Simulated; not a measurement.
# linear Ge chain: one chain at several levels of theory, part 2 of 4

How many channels does the linear Ge chain carry, and how sure is the answer?

DFT PBE, plane waves, PAW; relaxation of a chain's period (the session's first sound run).

So far. Step 2 (Relaxation of atoms and period, level PBE, cutoff 420 …): The cell's length comes to 2.356 Å with no moment.

### 3. The wire at its relaxed period, level PBE, k-mesh 1×1×34

This step: DFT PBE, plane waves, PAW; channels and complex bands of a perfect chain.

At the relaxed period the Bloch states of the perfect chain are found at each energy: those that move forward count the open channels, and those that decay describe how a disturbance dies away inside the wire itself. An energy step of 0.035 eV is under the 0.039 eV that the program asks for its thermal average at 300 K.

Input file input.yaml:

```yaml
crystal:
  lattice:
    - [7.5, 0.0, 0.0]
    - [0.0, 7.5, 0.0]
    - [0.0, 0.0, 2.3558388955]
  atoms:
    - { symbol: Ge, position: [0.5, 0.5, 0.0] }
kpoints:
  mp_grid: { grid: [1, 1, 34] }
  band_path: { path: ["Γ", Z], npoints: 60 }
scf:
  occupations: { method: fermi_dirac, width: 0.05 }
hamiltonian:
  xc: pbe
output:
  transmission:
    e_range: [-2, 2]
    de: 0.035
    kmesh: [1, 1]
    reduced_basis: true
    leads: [[0, 0]]
  dos: { projected: true, e_range: [-6, 4] }
  write_potential: true
  write_density: true
  volumetric_format: npy
  elf: true
```

Run with:

```bash
> dft run input.yaml --threads 4 --pin off --max-ram 8192MiB --backend cpu --events-out ev --progress --plain --runs-dir out
```

Numbers of over 12 decimals in the logs are rounded to 6 here.

The log of the run:

```text
[...]
Crystal: 1 atoms, lattice volume = 132.516 Å³
Basis set: ecut = 420 eV, 2583 PW (Γ)
Bands: 11, of which v1, the nominal top of the filled ones, is band 7 counted from 1 (6 counted from 0)
Symmetry: 16 space group operations
[...]
k-points: 18 of 34
[...]
SCF iter   1: F=—  HF=-4293.439065 eV  |F-HF|=—  |Δ(HF+E_count)|=         —  Δρ=2.25e-3  dr2=7.85e-3  ethr=1.77e-3  ⟨swp⟩=5.8  Hψ=1174  notcnv=0
[...]
SCF iter   6: F=-4293.439138 eV  HF=-4293.439138 eV  |F-HF|=1.24e-8  |Δ(HF+E_count)|=   6.16e-7  Δρ=2.87e-6  dr2=8.41e-9  ethr=7.14e-10  ⟨swp⟩=5.4  Hψ=798  notcnv=0
SCF 1 converged in 6 iterations: F = -4293.439138 eV  dr2 = 8.41e-9
[...]
NSCF: frozen V_eff on 61 k-points
transmission: 3 of 18 steps passed
transmission: 6 of 18 steps passed
[...]
transmission: 18 of 18 steps passed
WARN: The output density's exchange-correlation potential varies sharply where the density is thin. Do not read a vacuum level from v_tot or v_xc, or from such a field of the output density. On a cell that repeats whose density bears no net charge and no dipole along the vacuum's axis use v_es (v_loc + v_h of the components); under efield.dipole_correction with no amplitude use v_es + v_field, which holds any externa [...]
SCF converged after 6 iterations
Free energy (F): -4293.439138 eV
[...]
Internal energy: -4293.431988 eV  (E = F + TS)
E sigma→0 (E₀):  -4293.435563 eV
Entropy (-TS):   -0.007151 eV (-7.151 meV/atom)
Fermi energy:    -2.586616 eV
[...]
--- Band table (eV; the first three rows and the last of 18) ---
  k-point 0: bands = [... 3 lower, -26.8263, -26.8263, -12.5059, -3.7168, -3.7168, 0.8076, 2.3860, 3.7021]
  k-point 1: bands = [... 3 lower, -26.8285, -26.8285, -12.4835, -3.6922, -3.6922, 0.8304, 2.4092, 3.7252]
  k-point 2: bands = [... 3 lower, -26.8348, -26.8348, -12.4163, -3.6188, -3.6188, 0.8990, 2.4791, 3.7944]
  k-point 17: bands = [... 3 lower, -26.9186, -26.6970, -5.8196, -5.6460, 1.6785, 1.6785, 5.3091, 5.3091]
--- Transmission ---
  basis      : 497 plane waves across, 3 finite elements along
  points     : 1, standing for a mesh of 1 x 1
  filling    : by the input's occupations and mesh, since the crystals that have channels conduct as metals do. If one of these is a semiconductor, that mesh has misplaced its level
  energies   : 115 from -2.000000 to 1.990000 eV about the Fermi level, 0.035000 eV apart; the leads are filled to 0.000000 eV, and channels, transmission and decay are at -0.005000 eV
  crystal 0  : Ge1, at the sites [0, 0], period 2.3558 Å: whole cells are its period
    offset         : up to 0.0000 Å between an atom of the period and one for which it stands
    filled         : 24.8 meV over the level at which it is neutral
    channels       : 3.000000e0 a spin
    conductance    : 4.1323e14 S/m² at 300 K; may be off by some 0.0 % by where its bands' edges are placed, 0.0 % from the distance to neutral
```

Run time: 8 s. Hardware: 4 threads of Arm Neoverse V1, shared host; peak memory 0.43 GiB; 27 s of CPU time.

Reading the cycles: dr2 is the Hartree energy of the density residual (eV), the measure of convergence; HF is the Harris–Foulkes estimate of the energy, which meets the free energy F at convergence.

Numbers from this step:

```yaml
energy_at_zero_smearing: -4293.4356 eV
channels_at_the_energy_nearest_the_fermi_level_one_spin: 3
conductance_of_the_lead_as_this_run_defines_it: 3.000 G₀
band_gap: 0 eV
```

Open channels of the lead, one spin against energy, zero at the Fermi level:

energy (eV), open channels of the lead, one spin and a bar from the least value:
```
    -2.00       1.00 
    -1.90       1.00 
    -1.79       1.00 
    -1.69       1.00 
    -1.58       1.00 
    -1.48       1.00 
    -1.37       1.00 
    -1.23       1.00 
    -1.12       3.00 ##############################
    -1.02       3.00 ##############################
    -0.92       3.00 ##############################
    -0.81       3.00 ##############################
    -0.70       3.00 ##############################
    -0.60       3.00 ##############################
    -0.49       3.00 ##############################
    -0.39       3.00 ##############################
    -0.28       3.00 ##############################
    -0.18       3.00 ##############################
    -0.07       3.00 ##############################
    -0.01       3.00 ##############################
     0.07       3.00 ##############################
     0.17       3.00 ##############################
     0.28       3.00 ##############################
     0.38       3.00 ##############################
     0.48       3.00 ##############################
     0.59       3.00 ##############################
     0.69       3.00 ##############################
     0.80       3.00 ##############################
     0.91       3.00 ##############################
     1.01       3.00 ##############################
     1.11       3.00 ##############################
     1.22       3.00 ##############################
     1.36       3.00 ##############################
     1.47       3.00 ##############################
     1.57       3.00 ##############################
     1.68       3.00 ##############################
     1.78       3.00 ##############################
     1.89       3.00 ##############################
     1.99       3.00 ##############################
```

The slowest values at each energy, most degenerate partners merged, listed up to 1.5 1/Å. Table of Im kz of the slowest decaying states by energy, zero at the Fermi level:

```tsv
energy (eV)	decay 1 (Å⁻¹)	decay 2 (Å⁻¹)	decay 3 (Å⁻¹)	decay 4 (Å⁻¹)
-2.000	0.465	1.20	1.36	1.49
-1.790	0.405	1.18	1.34	1.47
-1.615	0.348	1.16	1.32	1.45
-1.405	0.262	1.13	1.30	1.43
-1.195	0.128	1.11	1.28	1.41
-0.985	1.08	1.26	1.39	1.41
-0.810	1.06	1.24	1.38	1.39
-0.600	1.03	1.21	1.36	1.37
-0.390	1.01	1.19	1.34	1.35
-0.215	0.982	1.17	1.32	1.34
-0.005	0.953	1.15	1.30	1.32
0.205	0.923	1.12	1.27	1.30
0.415	0.892	1.10	1.25	1.27
0.590	0.866	1.08	1.23	1.26
0.800	0.833	1.05	1.21	1.24
1.010	0.798	1.02	1.19	1.21
1.185	0.769	1.00	1.17	1.19
1.395	0.731	0.973	1.14	1.17
1.605	0.692	0.944	1.12	1.15
1.815	0.650	0.914	1.09	1.13
```

Electronic bands along the path, in eV, zero at the Fermi level:

```tsv
point	band 6	band 7	band 8	band 9	band 10	band 11
Γ	-9.92	-1.13	-1.13	3.39	4.97	6.29
halfway	-8.28	0.60	0.60	4.83	5.66	6.65
Z	-3.23	-3.06	4.27	4.27	7.90	7.90
```

The electronic bands as a text plot (rows in eV, shown from -8.0 to 6.3 only):

```
    6.0 |                  ******* **    *****
    5.4 |        **********          ****
    4.8 |********               *******
    4.2 |               ********       **                   *****
    3.6 |***************                 **            *****
    3.0 |                                  **      ****
    2.4 |                                    ** ***
    1.8 |                                   *****
    1.2 |                              *****     **
    0.6 |                          ****            *
    0.0 |                    ******                 **
   -0.6 |           *********                         **
   -1.2 |***********                                    ***
   -1.7 |                                                  **
   -2.3 |                                                    **
   -2.9 |                                                      **
   -3.5 |                                                     ***
   -4.1 |                                                   **
   -4.7 |                                                ***
   -5.3 |                                             ***
   -5.9 |                                          ***
   -6.5 |                                       ***
   -7.1 |                                  *****
   -7.7 |                              ****
         Γ                                                      Z
```

ELF in the ca plane at fractional y = 0.500, with atoms of Ge within 0.2 Å of it. It is the smooth field of the valence electrons, not physical close to the nuclei.

Values, 24 rows by 12 columns, each cell a mean:
```
0.00 0.00 0.00 0.00 0.00 0.00 0.00 0.00 0.00 0.00 0.00 0.00
0.01 0.01 0.01 0.01 0.01 0.01 0.01 0.01 0.01 0.01 0.01 0.01
0.06 0.05 0.05 0.04 0.04 0.03 0.03 0.03 0.04 0.04 0.05 0.05
0.14 0.14 0.12 0.11 0.09 0.08 0.08 0.08 0.09 0.11 0.12 0.14
0.26 0.25 0.23 0.20 0.17 0.14 0.14 0.14 0.17 0.20 0.23 0.25
0.44 0.43 0.39 0.33 0.28 0.24 0.23 0.24 0.28 0.33 0.39 0.43
0.58 0.56 0.53 0.47 0.40 0.34 0.32 0.34 0.40 0.47 0.53 0.56
0.62 0.61 0.61 0.58 0.51 0.45 0.43 0.45 0.51 0.58 0.61 0.61
0.48 0.48 0.50 0.53 0.55 0.53 0.51 0.53 0.55 0.53 0.50 0.48
0.32 0.34 0.39 0.44 0.48 0.54 0.56 0.54 0.48 0.44 0.39 0.34
0.06 0.09 0.18 0.34 0.44 0.50 0.56 0.50 0.44 0.34 0.18 0.09
0.20 0.02 0.06 0.25 0.42 0.49 0.55 0.49 0.42 0.25 0.06 0.02
0.03 0.04 0.12 0.30 0.43 0.50 0.56 0.50 0.43 0.30 0.12 0.04
0.20 0.24 0.32 0.41 0.46 0.52 0.57 0.52 0.46 0.41 0.32 0.24
0.43 0.44 0.46 0.49 0.53 0.54 0.53 0.54 0.53 0.49 0.46 0.44
0.57 0.57 0.58 0.58 0.54 0.48 0.46 0.48 0.54 0.58 0.58 0.57
0.62 0.61 0.58 0.52 0.45 0.39 0.36 0.39 0.45 0.52 0.58 0.61
0.49 0.48 0.44 0.38 0.32 0.27 0.25 0.27 0.32 0.38 0.44 0.48
0.33 0.32 0.29 0.25 0.21 0.18 0.17 0.18 0.21 0.25 0.29 0.32
0.18 0.17 0.16 0.13 0.11 0.10 0.09 0.10 0.11 0.13 0.16 0.17
0.08 0.08 0.07 0.06 0.05 0.05 0.05 0.05 0.05 0.06 0.07 0.08
0.02 0.02 0.02 0.02 0.02 0.01 0.01 0.01 0.02 0.02 0.02 0.02
0.00 0.00 0.00 0.00 0.00 0.00 0.00 0.00 0.00 0.00 0.00 0.00
0.00 0.00 0.00 0.00 0.00 0.00 0.00 0.00 0.00 0.00 0.00 0.00
```
Columns run along c (2.4 Å), rows up along a (7.5 Å). Atoms in or near the plane, at fractional coordinates: Ge at (0.00, 0.50).

Electrostatic potential energy in the ca plane at fractional y = 0.500, with atoms of Ge within 0.2 Å of it. With pseudopotentials it is smooth inside the atoms' cores, unlike the true potential.

Ten even steps from '_' (-40 eV) to '@' (2 eV), each cell a mean:
```
@@@@@@@@@@@@@@@@@@@@@@@@
@@@@@@@@@@@@@@@@@@@@@@@@
@@@@@@@@@@@@@@@@@@@@@@@@
@@@@@@@@@@@@@@@@@@@@@@@@
@@@@@@@@@@@@@@@@@@@@@@@@
@@@@@@@@@@@@@@@@@@@@@@@@
@@@@@@@@@@@@@@@@@@@@@@@@
%%%%@@@@@@@@@@@@@@@@@@%%
****##%%%%@@@@@@%%%%##**
::::--++##%%%%%%##++--::
______::==######==::____
______..--**##**--..____
______..==**##**==..____
....::--**##%%##**--::..
==++**##%%%%%%%%%%##**++
%%%%%%%%@@@@@@@@@@%%%%%%
@@@@@@@@@@@@@@@@@@@@@@@@
@@@@@@@@@@@@@@@@@@@@@@@@
@@@@@@@@@@@@@@@@@@@@@@@@
@@@@@@@@@@@@@@@@@@@@@@@@
@@@@@@@@@@@@@@@@@@@@@@@@
@@@@@@@@@@@@@@@@@@@@@@@@
@@@@@@@@@@@@@@@@@@@@@@@@
@@@@@@@@@@@@@@@@@@@@@@@@
```
Columns run along c (2.4 Å; values clipped at the 3rd and 97th percentile), rows up along a (7.5 Å). Atoms in or near the plane, at fractional coordinates: Ge at (0.00, 0.50).

Valence density in the ca plane at fractional y = 0.500, with atoms of Ge within 0.2 Å of it. It is the smooth field of the valence electrons, not physical close to the nuclei.

Values in e/Å³, 24 rows by 12 columns, each cell a mean:
```
 0  0  0  0  0  0  0  0  0  0  0  0
 0  0  0  0  0  0  0  0  0  0  0  0
 0  0  0  0  0  0  0  0  0  0  0  0
 0  0  0  0  0  0  0  0  0  0  0  0
 0  0  0  0  0  0  0  0  0  0  0  0
 0  0  0  0  0  0  0  0  0  0  0  0
 0  0  0  0  0  0  0  0  0  0  0  0
 0  0  0  0  0  0  0  0  0  0  0  0
 0  0  0  0  0  0  0  0  0  0  0  0
 2  1  1  1  0  0  0  0  0  1  1  1
16 11  4  1  1  0  0  0  1  1  4 11
49 31  9  2  1  1  0  1  1  2  9 31
26 17  6  2  1  1  0  1  1  2  6 17
 4  3  2  1  0  0  0  0  0  1  2  3
 1  1  0  0  0  0  0  0  0  0  0  1
 0  0  0  0  0  0  0  0  0  0  0  0
 0  0  0  0  0  0  0  0  0  0  0  0
 0  0  0  0  0  0  0  0  0  0  0  0
 0  0  0  0  0  0  0  0  0  0  0  0
 0  0  0  0  0  0  0  0  0  0  0  0
 0  0  0  0  0  0  0  0  0  0  0  0
 0  0  0  0  0  0  0  0  0  0  0  0
 0  0  0  0  0  0  0  0  0  0  0  0
 0  0  0  0  0  0  0  0  0  0  0  0
```
Columns run along c (2.4 Å), rows up along a (7.5 Å). Atoms in or near the plane, at fractional coordinates: Ge at (0.00, 0.50).

By hand: the program gives 4.1323 × 10^14 S/m² over the cell's cross-section of 56.25 Å² = 5.625 × 10^-19 m², so one cell conducts 2.324 × 10^-4 S. Divided by G0 = 2e²/h = 7.748 × 10^-5 S this is 3.00 G0, a resistance of 4.30 kΩ.

At the computed energy nearest the Fermi level there are 3 channels a spin, and the thermal average gives 3.00 G₀.

### 4. The relaxed wire

This step: DFT PBEsol, plane waves, PAW; relaxation of a chain's period.

The relaxation is repeated under another functional. PBEsol weakens PBE's gradient terms and usually lands between LDA and PBE.

Input file input.yaml:

```yaml
crystal:
  lattice:
    - [7.5, 0.0, 0.0]
    - [0.0, 7.5, 0.0]
    - [0.0, 0.0, 2.232]
  atoms:
    - { symbol: Ge, position: [0.5, 0.5, 0.0], spin: 0.3 }
magnetization:
  spin_polarized: true
kpoints:
  mp_grid: { grid: [1, 1, 36] }
scf:
  occupations: { method: fermi_dirac, width: 0.05 }
hamiltonian:
  xc: pbesol
relax:
  cell: { fix: [a, b, alpha, beta, gamma] }
  max_steps: 60
```

The log of the run:

```text
[...]
Crystal: 1 atoms, lattice volume = 125.550 Å³
Basis set: ecut = 420 eV, 2463 PW (Γ), exchange–correlation on 108×108×30 points (8 copies of the dense FFT grid, shifted against one another)
Bands: 12, of which v1, the nominal top of the filled ones, is band 7 counted from 1 (6 counted from 0)
Symmetry: 16 space group operations
[...]
0.165766       0.000000       0.000000
        0.000000       0.165766       0.000000
        0.000000       0.000000       0.025583
  P = ⅓ Tr σ = 0.1190 GPa (1.190 kbar)
--- Relaxed structure (5 steps of the walk, 5 accepted, 1 SCFs on fresh bases) ---
[...]
cell:  # Å, volume = 131.1652 Å³
    - [7.5, 0.0, 0.0]
    - [0.0, 7.5, 0.0]
    - [0.0, 0.0, 2.331825]
  atoms:
    - { symbol: Ge, position: [0.5, 0.5, 0.0] }
[key lines of the parts left out:]
SCF converged after 16 iterations
Magnetization: -0.0000 μB (7.0000 up, 7.0000 down)
Free energy (F): -4251.765241 eV
Fermi energy:    -2.692200 eV
```

Elapsed: 8.3 s, on 4 threads; peak memory 0.39 GiB; 30 s of CPU time.

The steps of the relaxation:

```tsv
step	energy less that of the first step (eV)	largest force component (eV/Å)	pressure (GPa)	volume (Å³)
1	0.0000	0.0000	1.06	125.55
2	-0.0403	0.0000	0.75	128.21
3	-0.0479	0.0000	-0.29	133.63
4	-0.0577	0.0000	0.04	131.54
5	-0.0579	0.0000	0.12	131.17
6*	-0.0581	0.0000	0.12	131.17
```

Relaxation steps marked * repeat the geometry before them on a plane-wave basis chosen anew for their cell, so energy and pressure can jump there.

```tsv
cell as run	before	after	change
c (Å)	2.232	2.332	+4.5 %
```

Final coordinates:

```cif
data_structure
_symmetry_space_group_name_H-M 'P 1'
_symmetry_Int_Tables_number 1
_cell_length_a 7.5000
_cell_length_b 7.5000
_cell_length_c 2.3318
_cell_angle_alpha 90.000
_cell_angle_beta 90.000
_cell_angle_gamma 90.000
_cell_volume 131.17
loop_
_atom_site_label
_atom_site_type_symbol
_atom_site_fract_x
_atom_site_fract_y
_atom_site_fract_z
_atom_site_occupancy
Ge1 Ge 0.50000 0.50000 0.00000 1
```

The cell's length comes to 2.332 Å, -1.0 % against the first run, with no moment.

The cell grew by 4.5 % in its periodic edges.

### 5. The wire at its relaxed period, level PBEsol, k-mesh 1×1×35

This step: DFT PBEsol, plane waves, PAW; channels and complex bands of a perfect chain.

The channels are counted again under PBEsol, at the period that it gave.

Input file input.yaml:

```yaml
crystal:
  lattice:
    - [7.5, 0.0, 0.0]
    - [0.0, 7.5, 0.0]
    - [0.0, 0.0, 2.3318249335]
  atoms:
    - { symbol: Ge, position: [0.5, 0.5, 0.0] }
kpoints:
  mp_grid: { grid: [1, 1, 35] }
  band_path: { path: ["Γ", Z], npoints: 60 }
scf:
  occupations: { method: fermi_dirac, width: 0.05 }
hamiltonian:
  xc: pbesol
output:
  transmission:
    e_range: [-2, 2]
    de: 0.035
    kmesh: [1, 1]
    reduced_basis: true
    leads: [[0, 0]]
  dos: { projected: true, e_range: [-6, 4] }
```

The log of the run:

```text
[...]
Crystal: 1 atoms, lattice volume = 131.165 Å³
Basis set: ecut = 420 eV, 2527 PW (Γ)
Bands: 11, of which v1, the nominal top of the filled ones, is band 7 counted from 1 (6 counted from 0)
Symmetry: 16 space group operations
[...]
k-points: 18 of 35
[...]
k-point 17: bands = [... 3 lower, -26.9848, -26.7593, -6.2079, -5.3108, 1.6963, 1.6963, 5.3679, 5.3679]
--- Transmission ---
  basis      : 497 plane waves across, 3 finite elements along
  points     : 1, standing for a mesh of 1 x 1
[...]
crystal 0  : Ge1, at the sites [0, 0], period 2.3318 Å: whole cells are its period
[...]
filled         : 5.3 meV over the level at which it is neutral
    channels       : 3.000000e0 a spin
[...]
[key lines of the parts left out:]
SCF converged after 7 iterations
Free energy (F): -4251.755208 eV
Fermi energy:    -2.674562 eV
```

The job ended after 7.9 s (4 threads; peak memory 0.42 GiB; 26 s of CPU time).

At the computed energy nearest the Fermi level there are 3 channels a spin, and the thermal average gives 3.00 G₀.

### 6. Relaxation of atoms and period

This step: DFT RPBE, plane waves, PAW; relaxation of a chain's period.

The relaxation is repeated under another functional. RPBE strengthens the exchange enhancement and tends to longer, weaker bonds than PBE.

Input file input.yaml:

```yaml
crystal:
  lattice:
    - [7.5, 0.0, 0.0]
    - [0.0, 7.5, 0.0]
    - [0.0, 0.0, 2.232]
  atoms:
    - { symbol: Ge, position: [0.5, 0.5, 0.0], spin: 0.3 }
magnetization:
  spin_polarized: true
kpoints:
  mp_grid: { grid: [1, 1, 36] }
scf:
  occupations: { method: fermi_dirac, width: 0.05 }
hamiltonian:
  xc: rpbe
relax:
  cell: { fix: [a, b, alpha, beta, gamma] }
  max_steps: 60
```

The log of the run:

```text
[...]
Crystal: 1 atoms, lattice volume = 125.550 Å³
Basis set: ecut = 420 eV, 2463 PW (Γ), exchange–correlation on 108×108×30 points (8 copies of the dense FFT grid, shifted against one another)
Bands: 12, of which v1, the nominal top of the filled ones, is band 7 counted from 1 (6 counted from 0)
Symmetry: 16 space group operations
[...]
0.183727       0.000000       0.000000
        0.000000       0.183727       0.000000
        0.000000       0.000000       0.023029
  P = ⅓ Tr σ = 0.1302 GPa (1.302 kbar)
--- Relaxed structure (6 steps of the walk, 6 accepted, 1 SCFs on fresh bases) ---
[...]
cell:  # Å, volume = 133.5430 Å³
    - [7.5, 0.0, 0.0]
    - [0.0, 7.5, 0.0]
    - [0.0, 0.0, 2.374099]
  atoms:
    - { symbol: Ge, position: [0.5, 0.5, 0.0] }
[key lines of the parts left out:]
SCF converged after 21 iterations
Magnetization: -0.0000 μB (7.0000 up, 7.0000 down)
Free energy (F): -4299.317058 eV
Fermi energy:    -2.545038 eV
```

It took 9.9 s on 4 threads; peak memory 0.4 GiB.

The steps of the relaxation:

```tsv
step	energy less that of the first step (eV)	largest force component (eV/Å)	pressure (GPa)	volume (Å³)
1	0.0000	0.0000	1.53	125.55
2	-0.0846	0.0000	0.94	129.47
3	-0.1119	0.0000	0.00	134.92
4	-0.1133	0.0000	0.05	134.18
5	-0.1134	0.0000	0.20	133.04
6	-0.1138	0.0000	0.12	133.54
7*	-0.1143	0.0000	0.13	133.54
```

Relaxation steps marked * repeat the geometry before them on a plane-wave basis chosen anew for their cell, so energy and pressure can jump there.

```tsv
cell as run	before	after	change
c (Å)	2.232	2.374	+6.4 %
```

The relaxed structure:

```xyz
1
Lattice="7.5000 0.0000 0.0000 0.0000 7.5000 0.0000 0.0000 0.0000 2.3741" Properties=species:S:1:pos:R:3
Ge    3.7500    3.7500    0.0000
```

The cell's length comes to 2.374 Å, +0.8 % against the first run, with no moment.

The cell grew by 6.4 % in its periodic edges.

[end of part 2 of 4]

[Logs are printed without paths, hosts, clocks, repeated set-up lines and the standing remarks that a program may print on its own settings, such as how far it seeks lower states.]

[Hosts, paths, dates, database ids (printed as entryN), source tags and the programs' standing remarks are cut or masked in the printed files.]
